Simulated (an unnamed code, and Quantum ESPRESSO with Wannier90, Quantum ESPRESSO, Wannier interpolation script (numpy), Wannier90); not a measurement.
# free-standing square Rh monolayer, spacing 3.069 A in the unnamed code and in Quantum ESPRESSO with Wannier90

Aim: run one cell of free-standing square Rh monolayer, spacing 3.069 A through two programs and see how far the Hall conductivities agree.

Program: unnamed code, and Quantum ESPRESSO with Wannier90. Level of theory: PBE, plane waves, spinors with spin–orbit coupling; Wannier interpolation. Results are calculated unless marked as measured.

### 1. Starting point

The cell holds 1 atom: 1 Rh. Cell: a = 3.069 Å, b = 3.069 Å, c = 14.000 Å, α = 90.0°, β = 90.0°, γ = 90.0°. model lattice. Vacuum lies along c.

Coordinates:

```cif
data_structure
_symmetry_space_group_name_H-M 'P 1'
_symmetry_Int_Tables_number 1
_cell_length_a 3.0690
_cell_length_b 3.0690
_cell_length_c 14.0000
_cell_angle_alpha 90.000
_cell_angle_beta 90.000
_cell_angle_gamma 90.000
_cell_volume 131.86
loop_
_atom_site_label
_atom_site_type_symbol
_atom_site_fract_x
_atom_site_fract_y
_atom_site_fract_z
_atom_site_occupancy
Rh1 Rh 0.00000 0.00000 0.50000 1
```

 

### 2. Self-consistent run, the unnamed code

Without spin–orbit coupling the anomalous Hall conductivity of a collinear magnet vanishes, so the run uses two-component states. It also sets the energy scale for the windows of the Wannier step. With the coupling on, the direction of the moments lowers the symmetry and decides which components may be finite. A path through the zone is solved too, as a test for the model.

Starting order: parallel moments, majority spin along (0.00, 0.00, 1.00).

Contents of input.yaml:

```yaml
crystal:
  lattice:
    - [3.069, 0.0, 0.0]
    - [0.0, 3.069, 0.0]
    - [0.0, 0.0, 14.0]
  atoms:
    - { symbol: Rh, position: [0.0, 0.0, 0.5], spin: 1.0, spin_axis: [0.0, 0.0, 1.0] }
kpoints:
  mp_grid: { grid: [7, 7, 1] }
  band_path:
    path: [[0.0, 0.0, 0.0], [0.0, 0.5, 0.0], [0.5, 0.5, 0.0], [0.0, 0.0, 0.0]]
    npoints: 15
scf:
  occupations: { method: fermi_dirac, width: 0.05 }
  n_extra_bands: 11
  max_iter: 120
hamiltonian:
  xc: pbe
  pseudopotentials: { kind: nc_fr }
magnetization:
  noncollinear: true
  spin_orbit: true
basis:
  ecutwfc: 960.0
output:
  write_bands: true
  eigenvalues: true
checkpoint:
  write: ck
```

On the command line:

```bash
$ dft run input.yaml --threads 2 --pin off --max-ram 6144MiB --backend cpu --events-out ev --progress --plain --runs-dir out
```

Numbers of over 12 decimals in the logs are rounded to 6 here.

What it wrote:

```text
Warning: basis.ecutwfc = 960 eV is below the records' recommended 1197.300995 eV, and the density's cutoff is lower with it unless basis.ecutrho_ratio is high enough to keep the records' density cutoff: compare with a run at a higher cutoff
scf.n_extra_bands = 11 over 17 filled bands (N_el = 17.0): the run solves 28 bands
Engine: dft, x86_64-unknown-linux-gnu
Pseudopotentials: kind: nc_fr
[...]
k-point 0: bands = [... 13 lower, -3.3184, -3.0944, -2.8134, -2.5556, -2.0534, -1.8718, -1.4559, -0.1069, ... 7 higher]
  k-point 1: bands = [... 13 lower, -3.5095, -3.1531, -2.9566, -2.4728, -2.3344, -1.9245, -1.6190, 0.3789, ... 7 higher]
  k-point 2: bands = [... 13 lower, -3.1248, -2.9160, -2.8792, -2.8191, -2.1915, -1.9538, -1.8904, 1.5531, ... 7 higher]
  k-point 9: bands = [... 13 lower, -2.9602, -2.8816, -2.1685, -2.0059, -1.3773, 2.0149, 2.3732, 3.8165, ... 7 higher]
[key lines of the parts left out:]
SCF converged after 16 iterations
Magnetization: |M| = 1.6904 μB,  M = (-0.0000, -0.0000, +1.6904) μB
Free energy (F): -3188.063585 eV
Fermi energy:    -2.239777 eV
```

The job ended after 54 s (2 threads of Intel Xeon at 2.70GHz, shared host; peak memory 0.92 GiB; 1.7 min of CPU time).

This step gave:

* Fermi energy: -2.240 eV
* magnetization: 1.690 μB

The run ends ferromagnetic, in the typed pattern.

The cutoff lies under the one recommended for these potentials, to save time; total energies need not be converged at it.

### 3. Wannier functions

Hall sums need up to millions of k-points, far too many to solve directly. Wannier functions carry the Hamiltonian from a coarse mesh to any point. States in the frozen window are kept exactly on the mesh, and the wide outer window gives the s and p orbitals states to project on.

Trial orbitals: Rh 5s, Rh 5p and Rh 4d (18 spinor functions). The windows are counted from the Fermi energy of the run before: outer to 38.0 eV above it, frozen to 3.0 eV.

input.yaml, the sections that differ from step 2:

```yaml
kpoints:
  mp_grid: { grid: [7, 7, 1] }
checkpoint:
  read: ck
  post_process_only: true
output:
  wannier:
    kmesh: [5, 5, 1]
    projections:
      - { species: Rh, l: s, shell: 5 }
      - { species: Rh, l: p, shell: 5 }
      - { species: Rh, l: d, shell: 4 }
    seedname: w
    disentanglement: { window: [-5.45, 35.76], frozen_window: [-5.45, 0.76] }
# crystal, scf, hamiltonian, magnetization, basis: as in step 2
```

What it wrote:

```text
[...]
Rh: the file doesn't list 5p, so it is added from the neutral free atom
[...]
Crystal: 1 atoms, lattice volume = 131.863 Å³
Basis set: ecut = 960 eV, 8879 PW (Γ)
Bands: 28, of which v1, the nominal top of the filled ones, is band 17 counted from 1 (16 counted from 0)
Symmetry: 8 space group operations + 8 with time reversal
[...]
k-points: 10 of 49 (time reversal used)
[...]
--- Band table (eV; the first three rows and the last of 10) ---
  k-point 0: bands = [... 13 lower, -3.3184, -3.0944, -2.8134, -2.5556, -2.0534, -1.8718, -1.4559, -0.1069, ... 7 higher]
  k-point 1: bands = [... 13 lower, -3.5095, -3.1531, -2.9566, -2.4728, -2.3344, -1.9245, -1.6190, 0.3789, ... 7 higher]
  k-point 2: bands = [... 13 lower, -3.1248, -2.9160, -2.8792, -2.8191, -2.1915, -1.9538, -1.8904, 1.5531, ... 7 higher]
  k-point 9: bands = [... 13 lower, -2.9602, -2.8816, -2.1685, -2.0059, -1.3773, 2.0149, 2.3732, 3.8165, ... 7 higher]
[key lines of the parts left out:]
Magnetization: |M| = 1.6904 μB,  M = (-0.0000, -0.0000, +1.6904) μB
Free energy (F): -3188.063585 eV
Fermi energy:    -2.239777 eV
```

It took 3.9 min on 2 threads; peak memory 2.2 GiB; 7.7 min of CPU time.

The run wrote the overlaps, projections and energies for the next step.

### 4. Berry-phase sums

Now the model is summed over the zone. Several meshes show the convergence; the finer ones use the symmetry of the state to skip equivalent points.

A script picks the subspace from the projections, lowers the spread by a short descent, and takes spin and orbital operators from the orthonormalised projections. Pairs of states closer than 0.02 eV are damped in the spin and orbital sums (the key broadening serves the optics alone). Meshes are rounded to multiples of the Wannier mesh, and the results are averaged over the point group, which imposes its zeros and equalities. The tops of the windows are set anew from the energies on the Wannier mesh. The cell holds 14.0 Å along the normal, vacuum included. Logs give S/cm of that cell; tables and results give the sheet's conductance, and components with a current or field along the normal have no meaning. The axis is that of the majority spin, which the programs print as a positive magnetization.

Contents of berry.in:

```
seed = w
model = projections
fermi_energy = -2.23978
temperature = 300
threads = 2
electrons = 9
moments = -0.000 0.000 1.348
meshes = 55 55 1  115 115 1  170 170 1
reduce_mesh = true
outer_window = -5.45 35.72
frozen_window = -5.45 0.76
subspace_iterations = 15
spread_steps = 150
start = atomic
broadening = 0.2
plane = -0.5 -0.5 -0.0  1 0 0  0 1 0
plane_points = 61
node_window = 0.2
node_mesh = 14
tight_binding_limit = true
bands_file = bands.tsv
path = 0 0 0  0 0.5 0  0.5 0.5 0  0 0 0
check_window = 1.5
```

On the command line:

```bash
$ python berry.py berry.in
```

What it wrote:

```text
Wannier interpolation of Berry-phase quantities

 bands 158, functions 18, k-points 25 (5 5 1), neighbours 6
 states in the outer window: 119 to 149; frozen: 10 to 14
 subspace: Omega_I = 15.7009 A^2 after 15 iterations; least singular value of the projections 1.16e-01; spread descent 150 steps; share on the trial orbitals 0.9360
 total spread 20.2302 A^2
   n      centre (A)                     spread (A^2)
   1   -0.0067    0.0024    6.1183     1.3518
   2    0.0086   -0.0035    7.8985     1.3975
   3    0.0069   -0.0037    7.8919     1.3578
   4    0.0024    0.0004    6.0969     1.4000
   5    0.4999    0.4951    6.9872     1.2112
   6   -0.5154   -0.5097    7.0055     1.2288
[...]
sums are averaged over 16 operations of the point group (8 with time reversal)
 Fermi level of the model for 9 electrons at 300 K: -2.2361 eV (+4 meV from the typed one)

 bands on the path within 1.5 eV of the Fermi level: miss against the run's own, r.m.s. 8.4 meV, largest 73 meV (687 levels)
 model ready after 5 s

 anomalous Hall conductivity at the Fermi level (S/cm)
   mesh            T = 0: yz          zx          xy    |  T: yz          zx          xy       seconds   points summed
   55   55    1          0.0         0.0       454.5  |         0.0         0.0       380.6       1.1      3025
  115  115    1          0.0         0.0       447.8  |         0.0         0.0       383.1       0.8      1950
  170  170    1          0.0         0.0       442.2  |         0.0         0.0       382.4       1.7      4275
 mesh 55 55 1: spin Hall z:xy x:yz y:zx     150.7      -0.7      -1.1; orbital     494.3    -203.4    -191.0; Nernst   0.000   0.000   1.168
 mesh 115 115 1: spin Hall z:xy x:yz y:zx     148.8      -0.7      -1.0; orbital     497.1    -203.4    -192.0; Nernst   0.000   0.000   1.175
 mesh 170 170 1: spin Hall z:xy x:yz y:zx     148.8      -0.7      -1.0; orbital     497.3    -203.4    -192.5; Nernst   0.000   0.000   1.186
 without the off-diagonal position elements, mesh 115 115 1, at T:         0.0         0.0       385.2
 largest part removed by the averaging on the shifted mesh 55 55 1 (noise of model and mesh): ahc 0, shc 1, ohc 2

 at the Fermi level, T = 300 K: states below 9.000, density of states 3.710 /eV a cell
 anomalous Nernst conductivity yz zx xy (A/(m K)):     0.000     0.000     1.186
 plasma energies xx yy zz (eV):    2.894    2.894    0.000
 spin moment of the model (muB):    0.000    0.000    1.641
 orbital moment about the atoms (muB):   0.0000   0.0000   0.3614
 spin Hall conductivity ((hbar/e) S/cm); rows current, columns field
   x         0.0        0.0        0.0
             0.0        0.0       -0.7
             0.0        1.0        0.0
   y         0.0        0.0        0.7
             0.0        0.0        0.0
            -1.0        0.0        0.0
   z         0.0      148.8        0.0
          -148.8        0.0        0.0
             0.0        0.0        0.0
 orbital (atom-centred) Hall conductivity ((hbar/e) S/cm); rows current, columns field
   x         0.0        0.0        0.0
             0.0        0.0     -203.4
             0.0      192.5        0.0
   y         0.0        0.0      203.4
             0.0        0.0        0.0
          -192.5        0.0        0.0
   z         0.0      497.3        0.0
          -497.3        0.0        0.0
             0.0        0.0        0.0
[...]
curvature map on 61 x 61 points: largest |Omega| x y z (A^2)        0.0        0.0      190.9

 touching points of neighbouring bands within 0.2 eV: 26 found (1 s; the search isn't exhaustive)
    k (fractional)              lower band  E-EF (eV)  Chern number
   0.2324   0.2405   0.0000       10      -0.133 line or unresolved
  -0.3781   0.1636   0.0000        9       0.051 line or unresolved
   0.1646  -0.3756   0.0000        9       0.047 line or unresolved
   0.2473  -0.2155   0.0000       10      -0.125 line or unresolved
  -0.2153   0.2467   0.0000       10      -0.125 line or unresolved
  -0.1964   0.2841   0.0000        9      -0.109 line or unresolved
   0.2862  -0.1983   0.0000        9      -0.108 line or unresolved
  -0.2850  -0.1975   0.0000        9      -0.109 line or unresolved
  -0.1951  -0.2841   0.0000        9      -0.108 line or unresolved
  -0.1399   0.4860   0.0000        9       0.148 line or unresolved
   0.4807  -0.1402   0.0000        9       0.147 line or unresolved
   0.4617   0.1420   0.0000        9       0.139 line or unresolved
   0.1426   0.4576   0.0000        9       0.137 line or unresolved
  -0.1249   0.1498   0.0000        9      -0.170 line or unresolved
  -0.2462  -0.2253   0.0000       10      -0.131 line or unresolved
  -0.1599  -0.0947   0.0000        9      -0.182 line or unresolved
   0.1666   0.0406   0.0000        9      -0.199 line or unresolved
   0.0565   0.1654   0.0000        9      -0.195 line or unresolved
   0.1982  -0.2956   0.0000        9      -0.099 line or unresolved
  -0.2854   0.1978   0.0000        9      -0.108 line or unresolved
  -0.0403  -0.3495   0.0000        9       0.089 line or unresolved
  -0.3503  -0.0372   0.0000        9       0.096 line or unresolved
   0.1980   0.2963   0.0000        9      -0.098 line or unresolved
   0.2963   0.1980   0.0000        9      -0.097 line or unresolved
  -0.2169   0.2243   0.0000       10      -0.115 line or unresolved
   0.2339  -0.2139   0.0000       10      -0.119 line or unresolved

 done after 11 s
```

Wall time 12 s (2 threads); peak memory 0.32 GiB; 16 s of CPU time.

The model follows the run's bands within 1.5 eV of the Fermi energy to 8.4 meV r.m.s. and 73 meV at worst, inside the 50 and 400 meV that were set as limits.

On the meshes from coarse to fine the Hall conductance at 300 K reads 1.375, 1.384 and 1.382 e²/h. The last step changes it by under 1 %, so at the Fermi energy the sum has settled for this model.

On the meshes from coarse to fine the spin Hall component z:xy at 300 K reads 0.545, 0.538 and 0.538 (hbar/e) e²/h. The last step changes it by under 1 %, so at the Fermi energy the sum has settled for this model.

T = 300 K, mesh [170, 170, 1]. The anomalous Hall conductivity, xy by shift of the Fermi energy, zero at the neutral filling:

```tsv
shift of the Fermi energy (eV)	anomalous Hall conductivity, xy (e²/h)
-1.50	0.309
-1.35	-0.492
-1.20	-1.53
-1.05	-2.31
-0.95	-2.67
-0.80	-2.17
-0.65	-2.48
-0.50	-0.757
-0.35	-0.089
-0.20	0.812
-0.05	1.52
0.00	1.38
0.05	0.928
0.20	1.83
0.35	0.734
0.50	0.209
0.65	0.133
0.80	0.102
0.95	0.083
1.05	0.073
1.20	0.063
1.35	0.053
1.50	0.046
```

T = 300 K, mesh [170, 170, 1]. The spin Hall conductivity, z:xy by shift of the Fermi energy, zero at the neutral filling:

```tsv
shift of the Fermi energy (eV)	spin Hall conductivity, z:xy ((hbar/e) e²/h)
-1.50	-0.015
-1.40	-0.054
-1.35	-0.057
-1.25	-0.079
-1.20	-0.102
-1.10	0.056
-1.00	0.533
-0.95	0.501
-0.85	-0.226
-0.75	-0.484
-0.70	-0.476
-0.60	-0.269
-0.55	-0.232
-0.45	-0.176
-0.35	0.11
-0.30	0.209
-0.20	0.295
-0.10	0.445
-0.05	0.556
0.00	0.538
0.05	0.356
0.10	0.274
0.20	0.687
0.30	0.265
0.35	0.072
0.45	0.104
0.55	0.119
0.60	0.115
0.70	0.104
0.75	0.1
0.85	0.091
0.95	0.085
1.00	0.081
1.10	0.076
1.20	0.071
1.25	0.068
1.35	0.064
1.40	0.061
1.50	0.058
```

### 5. SCF on spinors, Quantum ESPRESSO

The second program starts from the same cell and the same pattern of moments (typed as fractions of the valence charge, somewhat larger).

Starting order: parallel moments, majority spin along (0.00, 0.00, 1.00).

Contents of scf.in:

```
&control
  calculation = 'scf', prefix = 'w', outdir = './tmp', pseudo_dir = './pseudo'
/
&system
  ibrav = 0, nat = 1, ntyp = 1
  ecutwfc = 75
  occupations = 'smearing', smearing = 'fd', degauss = 0.003675
  nbnd = 29
  noncolin = .true., lspinorb = .true.
  starting_magnetization(1) = 0.088, angle1(1) = 0.0000, angle2(1) = 0.0000
/
&electrons
  conv_thr = 1e-09, mixing_beta = 0.4, mixing_mode = 'plain', electron_maxstep = 100
/
CELL_PARAMETERS angstrom
 3.06900000 0.00000000 0.00000000
 0.00000000 3.06900000 0.00000000
 0.00000000 0.00000000 14.00000000
ATOMIC_SPECIES
 Rh 1.0 Rh.upf
ATOMIC_POSITIONS crystal
 Rh 0.00000000 0.00000000 0.50000000
K_POINTS automatic
 7 7 1 0 0 0
```

On the command line:

```bash
$ OMP_NUM_THREADS=1 mpirun -n 2 pw.x -nk 2 -in scf.in > scf.out
```

What it wrote:

```text
[excerpt: banner, timings and solver notes left out]
Program PWSCF v.7.5 starts
     bravais-lattice index     =            0
     lattice parameter (alat)  =       5.7996  a.u.
     unit-cell volume          =     889.8533 (a.u.)^3
     number of atoms/cell      =            1
     number of atomic types    =            1
     number of electrons       =        17.00
     number of Kohn-Sham states=           29
[...]
Called by *egterg:
     Called by h_psi:
     General routines
     Parallel routines
=------------------------------------------------------------------------------=
   JOB DONE.
=------------------------------------------------------------------------------=
=------------------------------------------------------------------------------=
   JOB DONE.
=------------------------------------------------------------------------------=
[key lines of the parts left out:]
total magnetization       =    -0.00     0.00     1.69 Bohr mag/cell
!    total energy              =    -234.32091645 Ry
the Fermi energy is    -2.2422 ev
convergence has been achieved in  14 iterations
```

Numbers from this step:

| Property | Result |
| --- | --- |
| Fermi energy | -2.242 eV |
| magnetization | 0, 0, 1.69 μB |
| absolute magnetization | 1.71 μB |

The run ends ferromagnetic, in the typed pattern.

### 6. Non-self-consistent run

This interface needs every point of a uniform mesh, without symmetry, and many empty states for the outer window.

Contents of nscf.in:

```
&control
  calculation = 'nscf', prefix = 'w', outdir = './tmp', pseudo_dir = './pseudo', verbosity = 'low'
/
&system
  ibrav = 0, nat = 1, ntyp = 1
  ecutwfc = 75
  occupations = 'smearing', smearing = 'fd', degauss = 0.003675
  nbnd = 89
  noncolin = .true., lspinorb = .true.
  starting_magnetization(1) = 0.088, angle1(1) = 0.0000, angle2(1) = 0.0000
  nosym = .true., noinv = .true.
/
&electrons
  conv_thr = 1e-09, mixing_beta = 0.4, mixing_mode = 'plain', electron_maxstep = 100, diago_full_acc = .true.
/
CELL_PARAMETERS angstrom
 3.06900000 0.00000000 0.00000000
 0.00000000 3.06900000 0.00000000
 0.00000000 0.00000000 14.00000000
ATOMIC_SPECIES
 Rh 1.0 Rh.upf
ATOMIC_POSITIONS crystal
 Rh 0.00000000 0.00000000 0.50000000
K_POINTS crystal
25
 0.0000000000 0.0000000000 0.0000000000 0.04000000
 0.0000000000 0.2000000000 0.0000000000 0.04000000
 0.0000000000 0.4000000000 0.0000000000 0.04000000
 ... (the rest of the uniform mesh)
```

On the command line:

```bash
$ OMP_NUM_THREADS=1 mpirun -n 2 pw.x -nk 2 -in nscf.in > nscf.out
```

What it wrote:

```text
[excerpt: banner, timings and solver notes left out]
[banner, memory and clock lines left out]
     bravais-lattice index     =            0
     lattice parameter (alat)  =       5.7996  a.u.
     unit-cell volume          =     889.8533 (a.u.)^3
     number of atoms/cell      =            1
     number of atomic types    =            1
     number of electrons       =        17.00
     number of Kohn-Sham states=           89
     kinetic-energy cutoff     =      75.0000  Ry
     charge density cutoff     =     300.0000  Ry
[...]
17.4252  17.7627  18.1451  18.2423  18.2790  18.3421  18.3676  18.4361
    18.8277  19.0029  19.8818  20.1861  20.2039  20.4431  20.6891  20.8707
    21.0915  21.2365  22.3713  22.4005  22.5868  22.5963  22.8820  23.0498
    23.0505  23.1729  23.6003  23.7056  23.7841  23.9467  24.0187  24.0388
    24.3722
     the Fermi energy is    -2.2388 ev
     (compare with:    -2.2422 eV, computed in scf)
     XML data file, pseudopotentials, collected wavefunctions
```

### 7. Overlaps, projections and spin matrices

Overlaps between neighbouring points give spreads and the position operator; the spin matrices serve the spin current.

Contents of pw2wan.in:

```
&inputpp
  outdir = './tmp', prefix = 'w', seedname = 'w'
  write_mmn = .true., write_amn = .true., write_spn = .true., spn_formatted = .true.
/
```

On the command line:

```bash
$ OMP_NUM_THREADS=1 mpirun -n 2 pw2wannier90.x -in pw2wan.in > pw2wannier90.out
```

What it wrote:

```text
[excerpt: banner, timings and solver notes left out]
[banner, memory and clock lines left out]
     Reading nscf_save data
     ./tmp/w.save/
     IMPORTANT: XC functional enforced from input :
     Exchange-correlation= PBE
                           (   1   4   3   4   0   0   0)
     Any further DFT definition will be discarded
     Please, verify this is what you really want
     Reading collected, re-writing distributed wavefunctions
      Spin CASE ( non-collinear )
  Wannier mode is: standalone
  -----------------
  *** Reading nnkp
  -----------------
[...]
0.000000    0.000000    2.280873  1  1  1    1.000000
[... cut ...]
  *** Compute  A projections
  Number of local k points =       25
  AMN calculated
  ---------------
  *** Compute  M
  ---------------
  Number of local k points =       25
  MMN calculated
  ------------------
  *** Compute  Spin
  ------------------
  Number of local k points =       25
  SPIN calculated
  *** Orbital terms are not computed
  *** SHC terms are not computed
  ----------------
  *** Write bands
  ----------------
  *** Plot info is not printed
  *** Parity info is not printed
  ------------
  *** Stop pp
  ------------
     Internal routines:
     Internal routines:
```

Hardware: 2 MPI ranks.

[end of part 1 of 2]

[Logs and program files are shortened in this print: banners, set-up blocks, solver, clock and traceback lines can be left out without a mark of their own.]

[Logs are printed without paths, hosts, clocks, repeated set-up lines and the standing remarks that a program may print on its own settings, such as how far it seeks lower states.]

[Hosts, paths, dates, database ids (printed as entryN), source tags and the programs' standing remarks are cut or masked in the printed files.]

[Where a cell is said to come from a database of computed structures, the database is the Materials Project.]

[Lattice constants of own cells that a recipe calls measured were typed without a cited source.]
